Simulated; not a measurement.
SiO (puckered monolayer (GeS type)), computed twice by G0W0.

The cell holds 4 atoms: 2 Si and 2 O. Its edges and angles: a = 4.509 Å, b = 2.686 Å, c = 27.400 Å, α = 90.0°, β = 90.0°, γ = 90.0°. Vacuum lies along c.

```xyz
4
Lattice="4.5090 0.0000 0.0000 0.0000 2.6859 0.0000 0.0000 0.0000 27.4000" Properties=species:S:1:pos:R:3
Si    0.8613    0.0000   14.7442
O     1.8441    1.3430   13.9769
Si    3.1157    1.3430   12.6558
O    -0.4104    0.0000   13.4231
```

The structure was relaxed with PBE. The runs that relaxed it are not among those shown.

The first (start PBE, 2×2×1 mesh, 299 empty bands, screening to 54 eV, PAW set soft_1 files; 4 threads of Arm Neoverse V1, shared host) gave, on its mesh: starting gap 1.41 eV, G0W0 gap 1.80 eV, mean of 1 + 4πα/V (set by the cell height) 5.05, 20 s.

Question: The second changes mesh from 2×2×1 to 4×6×1. What does it give?

It gave: starting gap 1.46 eV, G0W0 gap 2.50 eV, mean of 1 + 4πα/V (set by the cell height) 2.53, 2.4 min. The G0W0 gap moves by +0.70 eV, +0.05 eV from the start and +0.65 eV from the correction. Σc changes by −1.13 eV at the valence top and +1.22 eV at the conduction bottom, and Σx − Vxc between them by −1.70 eV.

Limits: not at the basis limit; coarse mesh for a sheet.

[Paths, hosts, dates, memory and timing lines, banners, echoed tables and standing remarks are left out of the program output.]

[Logs are printed without paths, hosts, clocks, repeated set-up lines and the standing remarks that a program may print on its own settings, such as how far it seeks lower states.]

[Runs of the session that timed out or met a known fault of the program may be left out.]

[Cells called generated may have been cut or substituted from an entry of the Crystallography Open Database or the Materials Project.]

[Hosts, paths, dates, database ids (printed as entryN), source tags and the programs' standing remarks are cut or masked in the printed files.]
